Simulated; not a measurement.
# Simulated XPS, UPS and emission spectra of AlNi3

Wanted: projected DOS of AlNi3, weighted into photoemission and X-ray emission spectra, at several levels of theory.

Main program and level: unnamed code; DFT, PBE, plane-wave PAW, default files, scalar-relativistic, in the first sound run; inputs show where later runs differ.

This is a report of a sequence of runs, with most program output left out.

## Step 1: The starting structure

Symmetry: Pm-3m, No. 221, cubic system. Conventional cell: a = 3.523 Å, b = 3.523 Å, c = 3.523 Å, α = 90.00°, β = 90.00°, γ = 90.00°. Ni has 8 Ni at 2.49 Å and 4 Al at 2.49 Å nearest. Nearest to Al lie 12 Ni at 2.49 Å. Farther neighbours are not listed.

As a file:

```cif
data_structure
_symmetry_space_group_name_H-M 'P 1'
_symmetry_Int_Tables_number 1
_cell_length_a 3.5231
_cell_length_b 3.5231
_cell_length_c 3.5231
_cell_angle_alpha 90.000
_cell_angle_beta 90.000
_cell_angle_gamma 90.000
_cell_volume 43.73
loop_
_atom_site_label
_atom_site_type_symbol
_atom_site_fract_x
_atom_site_fract_y
_atom_site_fract_z
_atom_site_occupancy
Ni1 Ni 0.50000 0.50000 0.00000 1
Ni2 Ni 0.50000 0.00000 0.50000 1
Ni3 Ni 0.00000 0.50000 0.50000 1
Al4 Al 0.00000 0.00000 0.00000 1
```

## Step 2: The base run

First the ground state, then the DOS by atom and shell, which the cross sections turn into spectra. The DOS is taken on a denser mesh than the density.

Input file input.yaml:

```yaml
crystal:
  lattice:
    - [3.5230547267, 0.0, 0.0]
    - [0.0, 3.5230547267, 0.0]
    - [0.0, 0.0, 3.5230547267]
  atoms:
    - { symbol: Ni, position: [0.5, 0.5, 0.0], spin: 1.0 }
    - { symbol: Ni, position: [0.5, 0.0, 0.5], spin: 1.0 }
    - { symbol: Ni, position: [0.0, 0.5, 0.5], spin: 1.0 }
    - { symbol: Al, position: [0.0, 0.0, 0.0] }
magnetization:
  spin_polarized: true
kpoints:
  mp_grid: { grid: [10, 10, 10] }
  band_path:
    path:
      - [[0.0, 0.0, 0.0], [0.0, 0.5, 0.0], [0.5, 0.5, 0.0], [0.0, 0.0, 0.0], [0.5, 0.5, 0.5], [0.0, 0.5, 0.0]]
      - [[0.5, 0.5, 0.5], [0.5, 0.5, 0.0]]
    npoints: 15
scf:
  occupations: { method: fermi_dirac, width: 0.05 }
  n_extra_bands: 12
hamiltonian:
  xc: pbe
  pseudopotentials: { kind: paw }
output:
  forces: true
  stress: true
  dos:
    projected: true
    de: 0.05
    e_range: [-30, 12]
    nscf_kmesh: { grid: [18, 18, 18] }
  fatbands: true
  write_density: true
  write_potential: true
  elf: true
  volumetric_format: npy
```

Launch:

```bash
$ dft run input.yaml --threads 2 --pin off --max-ram 4096MiB --backend cpu --events-out ev --progress --plain --runs-dir out
```

Wall time 11 s (2 threads of AMD EPYC 9R45, shared host); peak memory 0.62 GiB; 22 s of CPU time.

Numbers from this step:

```yaml
free_energy: -18058.3681 eV
energy_at_zero_smearing: -18058.3544 eV
smearing_term_ts: 0.02736 eV
fermi_energy: 16.48 eV
magnetization: 0.6983 μB
absolute_magnetization: 0.8810 μB
site_moments: 0.2596, 0.2596, 0.2596, -0.01625 μB
symmetry_operations: 48
pressure: 7.320 GPa
zero_of_energy: Fermi level
share_of_occupied_states_in_no_projected_shell: 0.0173 of the occupied states in the window
dos_at_the_fermi_level: 3.237 states/eV/cell
```

The electronic bands at the labelled points (eV, zero at the Fermi level; # counts the bands kept):

| point | up #14 | up #17 | up #18 | up #19 | down #13 | down #14 | down #15 | down #17 |
| --- | --- | --- | --- | --- | --- | --- | --- | --- |
| Γ | -0.07 | 0.82 | 0.82 | 0.82 | 0.02 | 0.37 | 0.37 | 0.79 |
| 0.47 of the way | -0.62 | -0.07 | 2.46 | 2.46 | -0.51 | -0.51 | -0.42 | 0.37 |
| X | -1.22 | -0.07 | 5.63 | 5.63 | -0.96 | -0.96 | -0.85 | 0.37 |
| 0.47 of the way | -1.09 | -0.50 | 2.53 | 2.69 | -0.88 | -0.88 | -0.54 | -0.08 |
| M | -1.25 | -0.60 | 0.88 | 0.88 | -1.18 | -1.15 | -0.81 | -0.47 |
| 0.47 of the way | -0.82 | -0.09 | 0.98 | 4.10 | -0.89 | -0.63 | -0.57 | 0.03 |
| Γ | -0.07 | 0.82 | 0.82 | 0.82 | 0.02 | 0.37 | 0.37 | 0.79 |
| 0.47 of the way | -0.92 | 0.57 | 1.35 | 1.35 | -0.87 | -0.73 | -0.73 | 0.63 |
| R | -1.10 | -0.25 | -0.25 | -0.25 | -1.21 | -0.92 | -0.92 | 0.12 |
| 0.47 of the way | -1.04 | -0.34 | 1.47 | 1.81 | -0.88 | -0.79 | -0.70 | 0.04 |
| X | -1.22 | -0.07 | 5.63 | 5.63 | -0.96 | -0.96 | -0.85 | 0.37 |
| jump to R | -1.10 | -0.25 | -0.25 | -0.25 | -1.21 | -0.92 | -0.92 | 0.12 |
| 0.47 of the way | -1.05 | -0.50 | 0.41 | 0.41 | -0.95 | -0.87 | -0.76 | -0.12 |
| M | -1.25 | -0.60 | 0.88 | 0.88 | -1.18 | -1.15 | -0.81 | -0.47 |

Of the projections kept (Ni s, Ni d, Al s, Al p, not projected), the largest for each band there; the rest of the weight can lie on other orbitals:

| point | up #14 | up #17 | up #18 | up #19 | down #13 | down #14 | down #15 | down #17 |
| --- | --- | --- | --- | --- | --- | --- | --- | --- |
| Γ | Ni d 1.00 | Al p 0.89 | Al p 0.89 | Al p 0.89 | Ni d 1.00 | Ni d 1.00 | Ni d 1.00 | Al p 0.89 |
| X | Ni d 0.95 | Ni d 1.00 | not projected 0.96 | not projected 0.96 | Ni d 0.99 | Ni d 0.99 | Ni d 0.98 | Ni d 1.00 |
| M | Ni d 0.73 | Ni d 0.71 | Ni d 0.73 | Ni d 0.73 | Ni d 1.00 | Ni d 0.75 | Ni d 1.00 | Ni d 0.72 |
| Γ | Ni d 1.00 | Al p 0.89 | Al p 0.89 | Al p 0.89 | Ni d 1.00 | Ni d 1.00 | Ni d 1.00 | Al p 0.89 |
| R | Ni d 1.00 | Ni d 1.00 | Ni d 1.00 | Ni d 1.00 | Ni d 0.98 | Ni d 0.99 | Ni d 0.99 | Ni d 1.00 |
| X | Ni d 0.95 | Ni d 1.00 | not projected 0.96 | not projected 0.96 | Ni d 0.99 | Ni d 0.99 | Ni d 0.98 | Ni d 1.00 |

The DOS has structure finer than the step of the table below, so its rows give means over 1 eV, whole bins alone (the curve runs from -11.7 to 12.0 eV). Peaks (eV: height): total -3.2: 9.16, -2.7: 8.08, -2.2: 8.98, -1.0: 13.3; Ni 3d -3.2: 7.68, -2.7: 7.12, -2.2: 8.36, -1.2: 12.8; Al 3p -4.8: 0.488, -3.0: 0.787, -2.6: 0.612, 1.4: 0.637; Ni 4s -3.3: 0.784, 4.8: 0.539, 6.9: 0.408, 7.7: 0.457; Al 3s -5.8: 0.352, -4.4: 0.217, -0.4: 0.271, 4.4: 0.199.

* holds the states left over by the projection beside any projected weight of its own. DOS against E, zero at the Fermi level; means over each step; values in states/eV/cell:

| E (eV) | total | Ni 3d | Al 3p | Ni 4s | Al 3s | Ni 4p* |
| --- | --- | --- | --- | --- | --- | --- |
| -11 | 0 | 0 | 0 | 0 | 0 | 0 |
| -10 | 0.120 | 0.00100 | 0.00863 | 0.0793 | 0.0308 | 3.5e-4 |
| -9 | 0.340 | 0.00539 | 0.0532 | 0.186 | 0.0928 | 0.00230 |
| -8 | 0.542 | 0.0215 | 0.104 | 0.235 | 0.176 | 0.00618 |
| -7 | 0.632 | 0.0637 | 0.140 | 0.193 | 0.227 | 0.00957 |
| -6 | 0.864 | 0.199 | 0.232 | 0.205 | 0.216 | 0.0118 |
| -5 | 1.40 | 0.511 | 0.418 | 0.326 | 0.129 | 0.0199 |
| -4 | 2.57 | 1.76 | 0.361 | 0.310 | 0.0983 | 0.0367 |
| -3 | 7.24 | 6.22 | 0.572 | 0.290 | 0.0183 | 0.142 |
| -2 | 6.56 | 6.03 | 0.241 | 0.0977 | 0.0127 | 0.175 |
| -1 | 10.1 | 9.56 | 0.123 | 0.192 | 0.0501 | 0.136 |
| 0 | 3.76 | 3.24 | 0.125 | 0.115 | 0.158 | 0.124 |
| 1 | 1.37 | 0.772 | 0.406 | 0.101 | 0.0305 | 0.0590 |
| 2 | 1.27 | 0.482 | 0.481 | 0.137 | 0.0531 | 0.114 |
| 3 | 0.800 | 0.197 | 0.347 | 0.0913 | 0.0322 | 0.133 |
| 4 | 0.795 | 0.161 | 0.217 | 0.174 | 0.121 | 0.122 |
| 5 | 1.37 | 0.212 | 0.295 | 0.466 | 0.141 | 0.257 |
| 6 | 1.11 | 0.116 | 0.245 | 0.284 | 0.0521 | 0.410 |
| 7 | 1.23 | 0.0954 | 0.175 | 0.301 | 0.0531 | 0.605 |
| 8 | 1.52 | 0.0808 | 0.176 | 0.349 | 0.135 | 0.779 |
| 9 | 1.33 | 0.0559 | 0.201 | 0.264 | 0.0677 | 0.736 |
| 10 | 1.53 | 0.0519 | 0.255 | 0.296 | 0.0330 | 0.892 |
| 11 | 1.44 | 0.0336 | 0.165 | 0.231 | 0.0163 | 0.991 |

Sums over each group's atoms; a table of it gives point samples, which can step over narrow peaks. The DOS of the group by E, zero at the Fermi level; values in states/eV:

| E (eV) | Ni1: Ni 3d | Al4: Al 3p | Ni1: Ni 4s | Al4: Al 3s |
| --- | --- | --- | --- | --- |
| -11 | 0 | 0 | 0 | 0 |
| -10 | 1.0e-3 | 0.00604 | 0.0907 | 0.0334 |
| -9 | 0.00504 | 0.0531 | 0.187 | 0.0923 |
| -8 | 0.0196 | 0.104 | 0.231 | 0.167 |
| -7 | 0.0583 | 0.126 | 0.176 | 0.224 |
| -6 | 0.280 | 0.238 | 0.203 | 0.295 |
| -5 | 0.484 | 0.471 | 0.359 | 0.128 |
| -4 | 1.72 | 0.402 | 0.287 | 0.0840 |
| -3 | 6.27 | 0.649 | 0.127 | 0.0198 |
| -2 | 6.61 | 0.198 | 0.0898 | 0.00884 |
| -1 | 11.9 | 0.120 | 0.244 | 0.0171 |
| 0 | 2.83 | 0.106 | 0.110 | 0.156 |
| 1 | 0.862 | 0.398 | 0.103 | 0.0158 |
| 2 | 0.454 | 0.478 | 0.136 | 0.0541 |
| 3 | 0.192 | 0.348 | 0.0920 | 0.0323 |
| 4 | 0.149 | 0.210 | 0.110 | 0.131 |
| 5 | 0.219 | 0.326 | 0.483 | 0.142 |
| 6 | 0.112 | 0.240 | 0.279 | 0.0496 |
| 7 | 0.103 | 0.173 | 0.341 | 0.0476 |
| 8 | 0.0789 | 0.172 | 0.346 | 0.136 |
| 9 | 0.0476 | 0.167 | 0.226 | 0.0647 |
| 10 | 0.0519 | 0.259 | 0.299 | 0.0335 |
| 11 | 0.0391 | 0.181 | 0.249 | 0.0184 |

This run's widths, added to any smearing of the DOS itself: Gaussian 0.35 eV, Lorentzian 0.2 eV plus 0.03 an eV of depth. Table of intensity by binding energy, zero at the Fermi level; values in % of the maximum within 13 eV:

| binding energy (eV) | 21.2 eV | 100 eV | 1486.7 eV | 5950 eV |
| --- | --- | --- | --- | --- |
| -1.0 | 2.05 | 2.00 | 2.05 | 2.48 |
| -0.5 | 4.33 | 4.21 | 4.32 | 5.21 |
| 0.0 | 24.2 | 23.2 | 24.0 | 30.6 |
| 0.5 | 69.2 | 67.6 | 68.8 | 78.4 |
| 1.0 | 99.5 | 99.5 | 99.5 | 99.4 |
| 1.5 | 66.3 | 66.1 | 65.9 | 63.9 |
| 2.0 | 64.4 | 63.9 | 63.8 | 61.7 |
| 2.5 | 61.7 | 61.1 | 61.3 | 63.5 |
| 3.0 | 60.0 | 59.3 | 60.2 | 71.2 |
| 3.5 | 40.3 | 39.3 | 41.7 | 69.8 |
| 4.0 | 21.8 | 20.4 | 22.9 | 50.7 |
| 4.5 | 15.2 | 13.2 | 16.4 | 50.4 |
| 5.0 | 9.08 | 7.25 | 10.4 | 44.0 |
| 5.5 | 5.71 | 4.09 | 6.69 | 34.1 |
| 6.0 | 5.90 | 3.55 | 6.51 | 34.8 |
| 6.5 | 4.70 | 2.40 | 5.27 | 32.4 |
| 7.0 | 3.91 | 1.68 | 4.51 | 31.2 |
| 7.5 | 3.53 | 1.32 | 4.33 | 33.5 |
| 8.0 | 2.82 | 0.998 | 3.71 | 30.7 |
| 8.5 | 2.17 | 0.755 | 3.04 | 26.4 |
| 9.0 | 1.68 | 0.584 | 2.49 | 22.3 |
| 9.5 | 1.24 | 0.446 | 1.92 | 17.4 |
| 10.0 | 0.773 | 0.319 | 1.18 | 10.3 |
| 10.5 | 0.388 | 0.220 | 0.525 | 3.73 |
| 11.0 | 0.259 | 0.177 | 0.317 | 1.77 |
| 11.5 | - | 0.152 | 0.241 | 1.15 |

Maxima picked by a test of local sharpness, so broad peaks and shoulders can be missing; peaks within 0.45 eV of a curve's cut are left out. Valence peaks, by row:

| photon energy (eV) | binding energy (eV) | height (% of the maximum within 13 eV) | main shell | its share (%) |
| --- | --- | --- | --- | --- |
| 21.2 | 2.1 | 64.93 | Ni 3d | 97.23 |
| 21.2 | 1 | 100 | Ni 3d | 98.2 |
| 100 | 2.1 | 64.41 | Ni 3d | 99.54 |
| 100 | 1 | 100 | Ni 3d | 99.73 |
| 1487 | 2.1 | 64.33 | Ni 3d | 97.62 |
| 1487 | 1 | 100 | Ni 3d | 97.69 |
| 5950 | 7.55 | 33.6 | Ni 4s | 66.28 |
| 5950 | 6 | 34.88 | Ni 4s | 59.86 |
| 5950 | 4.35 | 50.87 | Ni 4s | 62.63 |
| 5950 | 3.25 | 80.39 | Ni 3d | 51.4 |
| 5950 | 0.95 | 100 | Ni 3d | 75.35 |

Shapes are the site's partial DOS without matrix elements, which overweights lines from ligand s bands. Table of intensity by emission energy less the core level's binding energy, zero at the Fermi level; read off at these points; values in % of the unpolarised maximum:

| emission energy less the core level's binding energy (eV) | Ni L-alpha | Al K-beta | Al L2,3 |
| --- | --- | --- | --- |
| -11.500 | 0.345 | 1.25 | 1.05 |
| -11.250 | 0.366 | 1.41 | 1.29 |
| -11.000 | 0.390 | 1.64 | 1.67 |
| -10.750 | 0.416 | 1.94 | 2.38 |
| -10.500 | 0.446 | 2.41 | 4.12 |
| -10.250 | 0.481 | 3.14 | 8.05 |
| -10.000 | 0.521 | 4.25 | 14.2 |
| -9.750 | 0.567 | 5.77 | 20.7 |
| -9.500 | 0.620 | 7.62 | 26.8 |
| -9.250 | 0.681 | 9.72 | 32.5 |
| -9.000 | 0.754 | 12.0 | 38.2 |
| -8.750 | 0.841 | 14.3 | 44.3 |
| -8.500 | 0.944 | 16.7 | 51.0 |
| -8.250 | 1.07 | 19.1 | 59.2 |
| -8.000 | 1.22 | 21.4 | 69.7 |
| -7.750 | 1.41 | 23.5 | 81.4 |
| -7.500 | 1.63 | 25.5 | 89.3 |
| -7.250 | 1.89 | 27.6 | 91.6 |
| -7.000 | 2.22 | 30.4 | 91.3 |
| -6.750 | 2.64 | 34.3 | 91.8 |
| -6.500 | 3.18 | 39.0 | 94.6 |
| -6.250 | 3.83 | 43.7 | 99.0 |
| -6.125 | 4.18 | 45.9 | 99.8 |
| -6.000 | 4.53 | 48.1 | 96.2 |
| -5.750 | 5.23 | 53.4 | 73.8 |
| -5.500 | 6.17 | 60.6 | 50.2 |
| -5.250 | 7.72 | 69.6 | 46.4 |
| -5.000 | 10.1 | 77.5 | 55.2 |
| -4.750 | 13.2 | 81.7 | 65.5 |
| -4.500 | 16.9 | 82.6 | 67.8 |
| -4.250 | 21.4 | 81.0 | 57.0 |
| -4.000 | 27.0 | 77.1 | 39.8 |
| -3.750 | 35.2 | 75.2 | 24.9 |
| -3.500 | 46.6 | 82.1 | 14.7 |
| -3.250 | 58.1 | 94.5 | 10.8 |
| -3.000 | 65.2 | 99.8 | 9.53 |
| -2.750 | 68.6 | 94.9 | 8.38 |
| -2.500 | 71.0 | 82.9 | 6.99 |
| -2.250 | 73.0 | 66.4 | 5.50 |
| -2.000 | 74.1 | 51.7 | 5.41 |
| -1.750 | 75.6 | 41.6 | 7.10 |
| -1.500 | 82.6 | 34.5 | 8.42 |
| -1.250 | 94.3 | 30.1 | 8.55 |
| -1.000 | 99.7 | 28.1 | 13.9 |
| -0.750 | 91.8 | 27.0 | 37.3 |
| -0.500 | 74.7 | 24.5 | 68.7 |
| -0.325 | 60.4 | 21.6 | 74.5 |
| -0.250 | 54.0 | 19.9 | 69.7 |
| 0.000 | 34.0 | 13.8 | 38.3 |
| 0.250 | 19.4 | 8.27 | 10.0 |
| 0.500 | 11.3 | 5.06 | 1.37 |
| 0.750 | 7.45 | 3.54 | 0.425 |
| 1.000 | 5.40 | 2.76 | 0.330 |
| 1.250 | 4.17 | 2.28 | 0.287 |

Sums over each group's atoms; left-over states aren't shared out by site. Site centres, by row:

| group | element | shell | occupied states | centre of occupied part (eV) | centre up to the window's top (eV) |
| --- | --- | --- | --- | --- | --- |
| Ni1 | Ni | 4s | 2.199 | -5.044 | 1.719 |
| Ni1 | Ni | 3d | 26.73 | -1.957 | -1.491 |
| Al4 | Al | 3s | 1.148 | -5.757 | -1.135 |
| Al4 | Al | 3p | 2.307 | -4.181 | 1.182 |

Shapes are the site's partial DOS without matrix elements, which overweights lines from ligand s bands. Emission peaks, by row:

| line | energy (eV) | height (%) |
| --- | --- | --- |
| Ni L-alpha | -1 | 100 |
| Al K-beta | -4.55 | 82.66 |
| Al K-beta | -3 | 100 |
| Al L2,3 | -6.15 | 100 |
| Al L2,3 | -4.55 | 68.64 |
| Al L2,3 | -0.35 | 75.33 |

Spin density in the ac plane at fractional y = 0.000, with atoms of Ni and Al within 0.2 Å of it.

Ten even steps from '_' (-0.03 × 1e-1 e/Å³) to '@' (9.50 × 1e-1 e/Å³), each cell a mean:
```
____________________________
____________________________
____________________________
____________________________
____________________________
____________::==..__________
__________..++@@==__________
____________--++::__________
______________..____________
____________________________
____________________________
____________________________
____________________________
____________________________
```
Columns run along a (3.5 Å), rows up along c (3.5 Å). Atoms in or near the plane, at fractional coordinates: Ni at (0.50, 0.50), Al at (0.00, 0.00).

ELF in the ac plane at fractional y = 0.000, with atoms of Ni and Al within 0.2 Å of it. It is the smooth field of the valence electrons, not physical close to the nuclei.

Ten even steps from '0' (0.04) to '9' (0.69), each cell a mean:
```
00046544456300
00356433356520
23565322235653
56653222223566
55432344432355
44323467642234
43323589742234
44323478642234
55432345432345
56643233323566
34664322235654
01366433346530
00146543456300
10035544455200
```
Columns run along a (3.5 Å), rows up along c (3.5 Å). Atoms in or near the plane, at fractional coordinates: Ni at (0.50, 0.50), Al at (0.00, 0.00).

Electrostatic potential energy in the ac plane at fractional y = 0.000, with atoms of Ni and Al within 0.2 Å of it. With pseudopotentials it is smooth inside the atoms' cores, unlike the true potential.

Ten even steps from '_' (-47 eV) to '@' (19 eV), each cell a mean:
```
%%%%####%%@@@@@@@@@@%%####%%
######%%@@@@@@@@@@@@%%######
######%%@@@@@@@@@@@@@@%%####
%%%%@@@@@@%%****##%%@@@@%%%%
@@@@@@@@##++::::--++%%@@@@@@
@@@@@@%%**::______--##@@@@@@
@@@@@@%%++..______::**@@@@@@
@@@@@@%%++::______::**@@@@@@
@@@@@@@@##==::..::++%%@@@@@@
%%%%@@@@%%##++++**##@@@@@@%%
####%%%%@@@@%%%%%%@@@@%%%%##
######%%@@@@@@@@@@@@@@######
%%%%####%%@@@@@@@@@@%%####%%
@@%%####%%@@@@@@@@@@%%####%%
```
Columns run along a (3.5 Å; values clipped at the 3rd and 97th percentile), rows up along c (3.5 Å). Atoms in or near the plane, at fractional coordinates: Ni at (0.50, 0.50), Al at (0.00, 0.00).

The spectra weight each projected shell by its atomic cross section (Dirac–Hartree–Slater) and angular factor, for linear light with the analyser at 0° from the polarisation. Broadening, on top of any smearing of the DOS itself: a Gaussian of 0.35 eV and a Lorentzian of 0.2 eV plus 0.03 times the binding energy (full widths), Fermi edge at 300 K. Curves are cut 10 eV under the photon energy, above any shell that the free atom's threshold puts out of reach, or at the lower edge of the window: 11.2 eV at 21.2 eV, 11.8 eV at 100 eV, 11.8 eV at 1486.7 eV and 11.8 eV at 5950 eV. A star in tables and legends marks shells that hold the states left over by the projection (1.7 % of the filled ones), a stand-in for orbitals that the files don't project on. Dipole terms alone, which is rough above 3 keV; no background, satellites or final-state effects.

How the area divides among the shells (%):

| shell | 21.2 eV | 100 eV | 1486.7 eV | 5950 eV |
| --- | --- | --- | --- | --- |
| Ni 4s | 1.6 | 0.5 | 6.1 | 44.7 |
| Ni 3d | 92.2 | 98.4 | 90.0 | 41.9 |
| Al 3s | 3.9 | 0.5 | 3.1 | 12.2 |

Cross sections used, in Mb an electron:

| shell | 21.2 eV | 100 eV | 1486.7 eV | 5950 eV |
| --- | --- | --- | --- | --- |
| Ni 4s | 0.034 | 0.026 | 3.6e-4 | 1.9e-5 |
| Ni 3d | 0.56 | 0.81 | 6.8e-4 | 3.0e-6 |
| Al 3s | 0.15 | 0.053 | 3.5e-4 | 1.0e-5 |

At this lattice the functional leaves a pressure of 7.3 GPa, which widens the bands against the functional's own equilibrium. At the Fermi level the DOS is 3.24 states/eV a cell, and on the broadened curves Ni 3d holds 85 % of the total there.

(Part 1 of 3 ends here.)

[Logs are printed without paths, hosts, clocks, repeated set-up lines and the standing remarks that a program may print on its own settings, such as how far it seeks lower states.]

[Hosts, paths, dates, database ids (printed as entryN), source tags and the programs' standing remarks are cut or masked in the printed files.]

[Maps of the electrostatic potential energy from the program leave out the sawtooth potential of an applied field or a dipole correction, so their vacuum need not be flat; work functions include it.]

[Peak lists hold at most the 14 tallest peaks of each spectrum; further lines can be left out.]
